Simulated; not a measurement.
# The 1T-CdF2 bilayer (AA) between two gates

Aim: screening and gap of the neutral 1T-CdF2 bilayer (AA) between oppositely charged gates.

Method: plane-wave DFT, PBE-D3(BJ), built-in PAW, in the first sound run; inputs show where later runs differ.

## 1. The starting structure

The cell holds 6 atoms: 4 F and 2 Cd. Cell: a = 2.723 Å, b = 2.723 Å, c = 45.768 Å, α = 90.0°, β = 90.0°, γ = 120.0°. Regions: layer 1: 1T-CdF2, 3 atoms (2 F and 1 Cd); layer 2: 1T-CdF2, 3 atoms (2 F and 1 Cd). Vacuum lies along c.

## 2. Relaxation

The starting cell is a guess, so the in-plane lattice and the atoms are relaxed first, with the slab cut off from its images along the normal.

The input, input.yaml:

```yaml
crystal:
  lattice:
    - [2.723288, 0.0, 0.0]
    - [-1.361644, 2.3584365898, 0.0]
    - [0.0, 0.0, 45.7676157907]
  atoms:
    - { symbol: F, position: [0.6666666667, 0.3333333333, 0.4195106009] }
    - { symbol: Cd, position: [0.0, 0.0, 0.4450068809] }
    - { symbol: F, position: [0.3333333333, 0.6666666667, 0.4705031609] }
    - { symbol: F, position: [0.6666666667, 0.3333333333, 0.5294968391] }
    - { symbol: Cd, position: [0.0, 0.0, 0.5549931191] }
    - { symbol: F, position: [0.3333333333, 0.6666666667, 0.5804893991] }
  periodic: [true, true, false]
kpoints:
  mp_grid: { grid: [12, 12, 1] }
hamiltonian:
  xc: pbe
  dispersion: d3bj
scf:
  occupations: { method: fermi_dirac, width: 0.05 }
  convergence: { dr2_threshold: 1.0e-09 }
relax:
  f_tol: 0.004
  max_steps: 90
  cell: {}
output:
  write_potential: true
  write_density: true
  volumetric_format: npy
```

The run is started by

```sh
$ dft run input.yaml --threads 4 --pin off --max-ram 6144MiB --backend cpu --events-out ev --progress --plain --runs-dir out
```

Numbers of over 12 decimals in the logs are rounded to 6 here.

Log:

```text
Warning: relax.cell: scf.convergence.dr2_threshold = 1e-9 eV is looser than the 1.98916516251e-10 eV advised for a relaxation that steers and ends on the stress (1e-10 eV for each atom of the cell: 6, times the square of relax.cell.stress_2d_tol = 0.05 N/m over 17.4 Å (the atoms' height at the walk's start and 5 Å past either face), 2.879e-2 GPa, over a crystal's default 0.05). What an SCF threshold leaves in a stress goes as its square root, and in the free energy as the threshold itself, and one threshold admits the most on a small cell: [figures from the program's tests cut] Set scf.convergence.dr2_threshold to 1.98916516251e-10 eV or tighter. [rest of the remark cut]
Engine: dft, aarch64-unknown-linux-gnu
Pseudopotentials: kind: paw
Pseudopotential: F, paw, valence charge 7, recommended cutoff 420 eV (normal), F.paw
Pseudopotential: Cd, paw, valence charge 20, recommended cutoff 420 eV (normal), Cd.paw
Functional definition: PBE
  parameter kappa = 0.804
  parameter beta = 0.066725
  exchange = pbe_x(kappa = kappa, mu = beta*pi^2/3)
  correlation = pbe_c(beta = beta)
Crystal: 6 atoms, lattice volume = 293.952 Å³
Basis set: ecut = 420 eV, 5763 PW (Γ), exchange–correlation on 40×40×640 points (8 copies of the dense FFT grid, shifted against one another)
Bands: 41, of which v1, the nominal top of the filled ones, is band 34 counted from 1 (33 counted from 0)
Symmetry: 12 space group operations
Space group: P-3m1 (ITA 164), of the structure as read, at distance tolerance 6.6e-5 Å
k-points: 19 of 144
Non-local potential: F, projectors of the file, l = 0: 2, l = 1: 2, l = 2: 1
Non-local potential: Cd, projectors of the file, l = 0: 3, l = 1: 2, l = 2: 2, l = 3: 1
PAW form: soft (Blöchl's): semilocal exchange-correlation on the pseudo side does not see the compensation charge
PAW one-centre angular grid: F, 110 points (default); XC on 64 Gauss nodes
PAW one-centre angular grid: Cd, 590 points (default); XC on 64 Gauss nodes
Initial density: superposition of atomic densities (neutral atoms: chi_scale 0, normalization atom), corrected by the library's trained network
Initial wavefunctions: pseudopotential atomic-orbital guess
Functional: x = pbe(κ = 0.804, μ = 0.219515), c = pbe(β = 0.066725)
SCF iter   1: F=—  HF=-19735.085198 eV  |F-HF|=—  |Δ(HF+E_count)|=         —  Δρ=4.27e-3  dr2=4.72e-2  ethr=1.77e-3  ⟨swp⟩=16.8  Hψ=6358  notcnv=0  defer=12
preconditioner: auto → Resta (q_TF=auto, 2.138 Å⁻¹)  ε∞=1.8  [insulator: Δε(μ)=4.197 eV  Ē_g=17.520 eV  σ=0.050 eV  W_gap=1.00  n_scr=30 (ndim 8)  ℏωp=15.6 eV  f_vac=0.782  D(μ)=0.00/eV (n_scr^D=0)  ε∞_Penn≈1.8  vacuum switching on, ρ_ref=2.2e-2 e/Å³]
SCF iter   2: F=—  HF=-19735.073048 eV  |F-HF|=—  |Δ(HF+E_count)|=   1.21e-2  Δρ=1.91e-3  dr2=6.01e-3  ethr=6.94e-5  ⟨swp⟩=4.5  Hψ=2092  notcnv=0  defer=31
SCF iter   3: F=—  HF=-19735.071433 eV  |F-HF|=—  |Δ(HF+E_count)|=   1.62e-3  Δρ=5.90e-4  dr2=1.12e-3  ethr=8.83e-6  ⟨swp⟩=3.8  Hψ=1856  notcnv=0  defer=31
SCF iter   4: F=—  HF=-19735.071432 eV  |F-HF|=—  |Δ(HF+E_count)|=   4.56e-7  Δρ=1.90e-4  dr2=9.97e-5  ethr=1.64e-6  ⟨swp⟩=4.1  Hψ=1571  notcnv=0  defer=32
SCF iter   5: F=—  HF=-19735.071418 eV  |F-HF|=—  |Δ(HF+E_count)|=   1.43e-5  Δρ=5.14e-5  dr2=8.26e-6  ethr=1.47e-7  ⟨swp⟩=4.5  Hψ=2073  notcnv=0  defer=32
SCF iter   6: F=—  HF=-19735.071397 eV  |F-HF|=—  |Δ(HF+E_count)|=   2.14e-5  Δρ=2.16e-5  dr2=1.00e-6  ethr=1.22e-8  ⟨swp⟩=3.7  Hψ=1826  notcnv=0  defer=33
SCF iter   7: F=—  HF=-19735.071504 eV  |F-HF|=—  |Δ(HF+E_count)|=   1.08e-4  Δρ=5.79e-6  dr2=9.96e-8  ethr=1.47e-9  ⟨swp⟩=3.6  Hψ=1897  notcnv=0  defer=36
SCF iter   8: F=—  HF=-19735.071504 eV  |F-HF|=—  |Δ(HF+E_count)|=   4.43e-8  Δρ=2.36e-6  dr2=1.70e-8  ethr=1.46e-10  ⟨swp⟩=3.1  Hψ=1626  notcnv=0  defer=36
SCF iter   9: F=-19735.071504 eV  HF=-19735.071504 eV  |F-HF|=4.15e-10  |Δ(HF+E_count)|=   2.11e-9  Δρ=3.97e-7  dr2=5.55e-10  ethr=1.47e-12  ⟨swp⟩=11.4  Hψ=7612  notcnv=0
SCF 1 converged in 9 iterations: F = -19735.071504 eV  dr2 = 5.55e-10
  greatest PAW one-centre occupation: 1.002 electrons in one spin orbital (limit 2), on the Cd atom at site 4 (counted from 0), in its partial waves of l = 1
relax step   1: F+E_penalty+E_count = -19735.07150435 eV  Δ(F+E_penalty+E_count) = +0.000e0 eV  max|allowed force component| = 7.137e0 eV/Å  Δτ_max = 0.0000 Å  P = +119.402 N/m  Ω = 293.952 Å³  fix = [c, alpha, beta]  reactions: c +0.000 N/m  (9 SCF iters, accepted)
Crystal: 6 atoms, lattice volume = 323.276 Å³
Basis set: ecut = 420 eV, 6345 PW (Γ), exchange–correlation on 40×40×640 points (8 copies of the dense FFT grid, shifted against one another)
Initial density: handed on by an earlier stage of this run
Initial wavefunctions: those handed on with the density
iter 1 solved again at ethr=7.01e-4 eV; its pass at ethr=3.10e-3 eV (dr2=4.76e-1 eV) is discarded
SCF iter   1: F=—  HF=-19740.644293 eV  |F-HF|=—  |Δ(HF+E_count)|=         —  Δρ=1.50e-2  dr2=4.75e-1  ethr=7.01e-4  ⟨swp⟩=3.2  Hψ=5819  notcnv=0  defer=2
preconditioner: auto → Resta (q_TF=auto, 2.104 Å⁻¹)  ε∞=1.8  [insulator: Δε(μ)=3.668 eV  Ē_g=16.359 eV  σ=0.050 eV  W_gap=1.00  n_scr=30 (ndim 8)  ℏωp=14.9 eV  f_vac=0.782  D(μ)=0.00/eV (n_scr^D=0)  ε∞_Penn≈1.8  vacuum switching on, ρ_ref=1.9e-2 e/Å³]
SCF iter   2: F=—  HF=-19740.468583 eV  |F-HF|=—  |Δ(HF+E_count)|=   1.76e-1  Δρ=3.56e-3  dr2=4.00e-2  ethr=6.99e-4  ⟨swp⟩=4.2  Hψ=2131  notcnv=0  defer=24
SCF iter   3: F=—  HF=-19740.456712 eV  |F-HF|=—  |Δ(HF+E_count)|=   1.19e-2  Δρ=1.48e-3  dr2=4.40e-3  ethr=5.88e-5  ⟨swp⟩=4.3  Hψ=2009  notcnv=0  defer=30
SCF iter   4: F=—  HF=-19740.456155 eV  |F-HF|=—  |Δ(HF+E_count)|=   5.58e-4  Δρ=4.97e-4  dr2=3.60e-4  ethr=6.47e-6  ⟨swp⟩=3.3  Hψ=1607  notcnv=0  defer=36
SCF iter   5: F=—  HF=-19740.456384 eV  |F-HF|=—  |Δ(HF+E_count)|=   2.29e-4  Δρ=1.51e-4  dr2=4.44e-5  ethr=5.30e-7  ⟨swp⟩=3.2  Hψ=1609  notcnv=0  defer=36
SCF iter   6: F=—  HF=-19740.456448 eV  |F-HF|=—  |Δ(HF+E_count)|=   6.39e-5  Δρ=3.57e-5  dr2=2.98e-6  ethr=6.52e-8  ⟨swp⟩=2.8  Hψ=1570  notcnv=0  defer=36
SCF iter   7: F=—  HF=-19740.456546 eV  |F-HF|=—  |Δ(HF+E_count)|=   9.79e-5  Δρ=1.62e-5  dr2=6.10e-7  ethr=4.39e-9  ⟨swp⟩=3.6  Hψ=1746  notcnv=0  defer=38
SCF iter   8: F=—  HF=-19740.456546 eV  |F-HF|=—  |Δ(HF+E_count)|=   4.36e-8  Δρ=3.64e-6  dr2=2.21e-8  ethr=8.97e-10  ⟨swp⟩=3.5  Hψ=1510  notcnv=0  defer=38
SCF iter   9: F=-19740.456546 eV  HF=-19740.456546 eV  |F-HF|=5.38e-10  |Δ(HF+E_count)|=   2.48e-8  Δρ=7.45e-7  dr2=8.85e-10  ethr=1.47e-12  ⟨swp⟩=10.7  Hψ=7427  notcnv=0
SCF 2 converged in 9 iterations: F = -19740.456546 eV  dr2 = 8.85e-10
[...]
relax step  21: F+E_penalty+E_count = -19744.52245005 eV  Δ(F+E_penalty+E_count) = +8.612e-5 eV  max|allowed force component| = 1.146e-4 eV/Å  Δτ_max = 0.0005 Å  P = -0.000 N/m  Ω = 494.243 Å³  energy of the carried Pulay correction = -1.908e-2 eV  fix = [c, alpha, beta]  reactions: c -0.000 N/m  (5 SCF iters, accepted)
relax step  22: F+E_penalty+E_count = -19744.54385967 eV  Δ(F+E_penalty+E_count) = -2.141e-2 eV  max|allowed force component| = 9.145e-4 eV/Å  Δτ_max = 0.0000 Å  P = +0.165 N/m  Ω = 494.243 Å³  fix = [c, alpha, beta]  reactions: c +0.000 N/m  stress off target by 1.65e-1 N/m on what of the cell is left free  SCF on the basis re-selected at this cell (its energy is not comparable with the rows above)  (6 SCF iters)
relax step  23: F+E_penalty+E_count = -19744.54322380 eV  Δ(F+E_penalty+E_count) = +6.359e-4 eV  max|allowed force component| = 1.213e-4 eV/Å  Δτ_max = 0.0047 Å  P = +0.005 N/m  Ω = 495.443 Å³  energy of the carried Pulay correction = -7.705e-4 eV  fix = [c, alpha, beta]  reactions: c +0.000 N/m  (8 SCF iters, accepted)
iter 1 solved again at ethr=2.96e-6 eV; its pass at ethr=3.10e-3 eV (dr2=2.01e-3 eV) is discarded
SCF iter   1: F=—  HF=-19744.543700 eV  |F-HF|=—  |Δ(HF+E_count)|=         —  Δρ=1.29e-5  dr2=6.87e-8  ethr=2.96e-6  ⟨swp⟩=4.7  Hψ=7199  notcnv=0  defer=1
eigensolver tolerance schedule: the retry pair's looser diagonalisation over-reported the residual by 29301.91 of it (diagonalisation noise at an unbounded share of the residual, at the tolerance the schedule requests for it); recorded, not acted on — ethr = c·dr2/N_el stays at c = 1.0e-1
preconditioner: auto → Resta (q_TF=auto, 1.959 Å⁻¹)  ε∞=1.7  [insulator: Δε(μ)=3.508 eV  Ē_g=14.463 eV  σ=0.050 eV  W_gap=1.00  n_scr=28 (ndim 8)  ℏωp=12.0 eV  f_vac=0.809  D(μ)=0.00/eV (n_scr^D=0)  ε∞_Penn≈1.7  vacuum switching on, ρ_ref=1.5e-2 e/Å³]
SCF iter   2: F=—  HF=-19744.543897 eV  |F-HF|=—  |Δ(HF+E_count)|=   1.97e-4  Δρ=6.62e-6  dr2=2.14e-8  ethr=1.01e-10  ⟨swp⟩=5.1  Hψ=2894  notcnv=0
SCF iter   3: F=—  HF=-19744.543963 eV  |F-HF|=—  |Δ(HF+E_count)|=   6.65e-5  Δρ=2.31e-6  dr2=1.95e-8  ethr=3.15e-11  ⟨swp⟩=3.2  Hψ=1606  notcnv=0
SCF iter   4: F=—  HF=-19744.543966 eV  |F-HF|=—  |Δ(HF+E_count)|=   2.86e-6  Δρ=7.51e-7  dr2=1.27e-9  ethr=2.87e-11  ⟨swp⟩=2.8  Hψ=1364  notcnv=0
iter 5 met the thresholds in force, and the SCF goes on: an eigenvalue changes by 5.41 meV, over its tolerance of 1.03 meV (output.eigenvalues, Limitations)
SCF iter   5: F=-19744.543968 eV  HF=-19744.543968 eV  |F-HF|=4.64e-7  |Δ(HF+E_count)|=   1.52e-6  Δρ=2.08e-7  dr2=9.06e-11  ethr=1.47e-12  ⟨swp⟩=21.2  Hψ=6285  notcnv=0
iter 6 met the thresholds in force, and the SCF goes on: an eigenvalue changes by 9.09 meV, over its tolerance of 1.02 meV (output.eigenvalues, Limitations)
SCF iter   6: F=-19744.543968 eV  HF=-19744.543968 eV  |F-HF|=1.03e-7  |Δ(HF+E_count)|=   3.60e-7  Δρ=1.21e-7  dr2=2.97e-11  ethr=1.00e-12  ⟨swp⟩=11.3  Hψ=4734  notcnv=0
Mixer restart at iter 6: flushing history
SCF iter   7: F=-19744.543968 eV  HF=-19744.543968 eV  |F-HF|=5.46e-11  |Δ(HF+E_count)|=   1.03e-7  Δρ=1.41e-7  dr2=7.84e-11  ethr=1.00e-12  ⟨swp⟩=11.0  Hψ=4850  notcnv=0
SCF 24 converged in 7 iterations: F = -19744.543968 eV  dr2 = 7.84e-11
relax step  24: F+E_penalty+E_count = -19744.54396833 eV  Δ(F+E_penalty+E_count) = -7.445e-4 eV  max|allowed force component| = 9.289e-5 eV/Å  Δτ_max = 0.0000 Å  P = +0.011 N/m  Ω = 495.443 Å³  fix = [c, alpha, beta]  reactions: c +0.000 N/m  stress off target by 1.09e-2 N/m on what of the cell is left free  SCF on the basis re-selected at this cell (its energy is not comparable with the rows above)  (7 SCF iters)
basis re-selected at this cell: Δ(F+E_penalty+E_count) = -7.445e-4 eV, ΔP = +0.006 N/m vs the last step (what re-selecting the basis moved, of the pressure what is left beyond the Pulay correction that the steps carried, after the strain that the cell walked since its last selection, with what the two solves' SCF thresholds leave and, on support functions, any second-order correction that the steps lacked; it is no m [...]
WARN: The output density's exchange-correlation potential varies sharply where the density is thin. Do not read a vacuum level from v_tot or v_xc, or from such a field of the output density. On a cell that repeats whose density bears no net charge and no dipole along the vacuum's axis use v_es (v_loc + v_h of the components); under efield.dipole_correction with no amplitude use v_es + v_field, which holds any externa [...]
SCF converged after 7 iterations
an eigenvalue changed by more than its tolerance at an iteration that met the thresholds in force, so the SCF went on 2 times, its first undamped step at iteration 6: the last check found none over its tolerance
Free energy (F): -19744.543968 eV
Harris-Foulkes:  -19744.543968 eV  (|F-HF|=5.46e-11)
Internal energy: -19744.543968 eV  (E = F + TS)
E sigma→0 (E₀):  -19744.543968 eV
Fermi energy:    -6.942926 eV
--- Per-component energies (eV) ---
  E_band       = -1993.020962
  E_kinetic    = 1833.555650
  E_local      = -351066.870091  (includes V_loc(G=0)·N_el)
  E_nonlocal   = 367.328861
  E_hartree    = 174537.594315
  E_xc         = -669.481782
  E_vxc        = -847.964372  (∫ρ·V_xc dr)
  E_paw        = -8974.570943  (= ΣΔE_a)
  E_vpaw       = -1354.267145  (= ΣTr[D̂ρ^β])
  E_aug_tail   = 0.008265  (compensation charges beyond the density's cutoff)
  E_ewald      = 164228.544563
  E_disp       = -0.652806  (pairwise vdW)
  E_smearing   = -0.000000  (= −TS)
  E_closure    = -0.000000  (closes the sum)
  Σ components = -19744.543968   (vs F -19744.543968, Δ=0.00e0)
--- Forces (eV/Å), atoms counted from 1 ---
  atom   1  F      0.00000000     0.00000000     0.00003918
  atom   2  Cd     0.00000000     0.00000000     0.00001779
  atom   3  F     -0.00000000    -0.00000000    -0.00009289
  atom   4  F      0.00000000     0.00000000     0.00009289
  atom   5  Cd    -0.00000000    -0.00000000    -0.00001779
  atom   6  F      0.00000000    -0.00000000    -0.00003918
  max |Σ_I F_I| component: 2.89e-19 eV/Å
--- 2D stress c σ (N/m, compression-positive) ---
        0.010915       0.000000      -0.000000
        0.000000       0.010915      -0.000000
       -0.000000      -0.000000       0.000000
  P = ½ c Tr σ = 0.0109 N/m
--- Band table (eV; the first three rows and the last of 19) ---
  k-point 0: bands = [... 30 lower, -8.8567, -8.8567, -8.7931, -8.7931, -5.2855, -4.4280, -1.5990 (-1.5990°), -0.6906 (-0.6906°), ... 3 higher]
  k-point 1: bands = [... 30 lower, -8.9386, -8.8932, -8.8753, -8.8076, -5.0681, -4.2612, -1.4610 (-1.4610°), -0.5688 (-0.5688°), ... 3 higher]
  k-point 2: bands = [... 30 lower, -9.1538, -9.0779, -8.9116, -8.8348, -4.4852, -3.7976, -1.0797 (-1.0797°), -0.2247 (-0.2247°), ... 3 higher]
  k-point 18: bands = [... 30 lower, -9.2124, -9.2124, -8.9772, -8.9772, -1.1176, -0.8418, 1.5959, 2.1650, ... 3 higher]
  ° read free of the cell's end (the report's vacuum.weakly_bound_levels)
  °? not known for the slab's own: over its row's bound_up_to_ev there, or no deeper under its free states than its continued_xc_part_ev in size
--- Relaxed structure (20 steps of the walk, 20 accepted, 4 SCFs on fresh bases) ---
  F+E_penalty+E_count = -19744.54396833 eV   max|allowed force component| = 9.289e-5 eV/Å   (the final SCF, on the basis selected at the relaxed cell)
  cell:  # Å, volume = 495.4433 Å³
    - [3.535514, 0.0, 0]
    - [-1.767757, 3.061845, 0]
    - [0, 0, 45.7676157907]
  atoms:
    - { symbol: F, position: [0.666667, 0.333333, 0.431451] }
    - { symbol: Cd, position: [1.042575990461103e-17, 0, 0.453388] }
    - { symbol: F, position: [0.333333, 0.666667, 0.475146] }
    - { symbol: F, position: [0.666667, 0.333333, 0.524854] }
    - { symbol: Cd, position: [-1.0425759904611032e-17, 0, 0.546612] }
    - { symbol: F, position: [0.333333, 0.666667, 0.568549] }
```

Wall time 87 s (4 threads of Arm Neoverse V2, shared host); peak memory 1 GiB; 5.6 min of CPU time.

The steps of the relaxation (22 of 24):

```tsv
step	energy less that of the first step (eV)	largest force component (eV/Å)	volume (Å³)
1	0.0000	7.1369	293.95
2	-5.3850	2.4365	323.28
3	-7.0691	0.8330	354.01
4	-7.6492	0.1388	386.37
5	-7.6677	0.0209	395.47
6	-7.6689	0.0071	394.41
8	-7.6689	0.0006	394.42
9*	-8.4935	0.0221	394.42
10	-8.9565	0.0185	423.60
11	-9.1971	0.0560	458.79
12	-9.2004	0.0199	473.34
13	-9.2057	0.0049	471.49
14	-9.2063	0.0010	471.19
15	-9.2063	0.0002	471.21
16*	-9.4214	0.0042	471.21
17	-9.4527	0.0060	486.27
19	-9.4509	0.0094	494.28
20	-9.4510	0.0044	494.15
21	-9.4509	0.0001	494.24
22*	-9.4724	0.0009	494.24
23	-9.4717	0.0001	495.44
24*	-9.4725	0.0001	495.44
```

Relaxation steps marked * repeat the geometry before them on a plane-wave basis chosen anew for their cell, so energy and pressure can jump there. Other such steps can lie between the rows shown.

The run keeps the 12 symmetry operations that it works with, so distortions that break them were not tested.

```tsv
cell as run	before	after	change
a (Å)	2.723	3.536	+29.8 %
b (Å)	2.723	3.536	+29.8 %
```

The atoms that moved most (Å, along periodic axes as changes of fractional coordinates times the final cell, across vacuum about the mean position):

```tsv
atom	dx	dy	dz	length
F6	0.000	0.000	-0.546	0.546
F1	0.000	0.000	0.546	0.546
Cd2	0.000	0.000	0.384	0.384
Cd5	0.000	0.000	-0.384	0.384
F3	0.000	0.000	0.212	0.212
F4	0.000	0.000	-0.212	0.212
```

Final coordinates:

```cif
data_structure
_symmetry_space_group_name_H-M 'P 1'
_symmetry_Int_Tables_number 1
_cell_length_a 3.5355
_cell_length_b 3.5355
_cell_length_c 45.7676
_cell_angle_alpha 90.000
_cell_angle_beta 90.000
_cell_angle_gamma 120.000
_cell_volume 495.44
loop_
_atom_site_label
_atom_site_type_symbol
_atom_site_fract_x
_atom_site_fract_y
_atom_site_fract_z
_atom_site_occupancy
F1 F 0.66667 0.33333 0.43145 1
Cd2 Cd 0.00000 0.00000 0.45339 1
F3 F 0.33333 0.66667 0.47515 1
F4 F 0.66667 0.33333 0.52485 1
Cd5 Cd 0.00000 0.00000 0.54661 1
F6 F 0.33333 0.66667 0.56855 1
```

This step gave:

```yaml
gap_on_the_k_mesh: 3.508 eV
```

The lattice constant a goes from 2.723 to 3.536 Å.

(Continued in part 2 of 3.)

[Logs are printed without paths, hosts, clocks, repeated set-up lines and the standing remarks that a program may print on its own settings, such as how far it seeks lower states.]

[Hosts, paths, dates, database ids (printed as entryN), source tags and the programs' standing remarks are cut or masked in the printed files.]

[Maps of the electrostatic potential energy from the program leave out the sawtooth potential of an applied field or a dipole correction, so their vacuum need not be flat; planar profiles and work functions include it.]
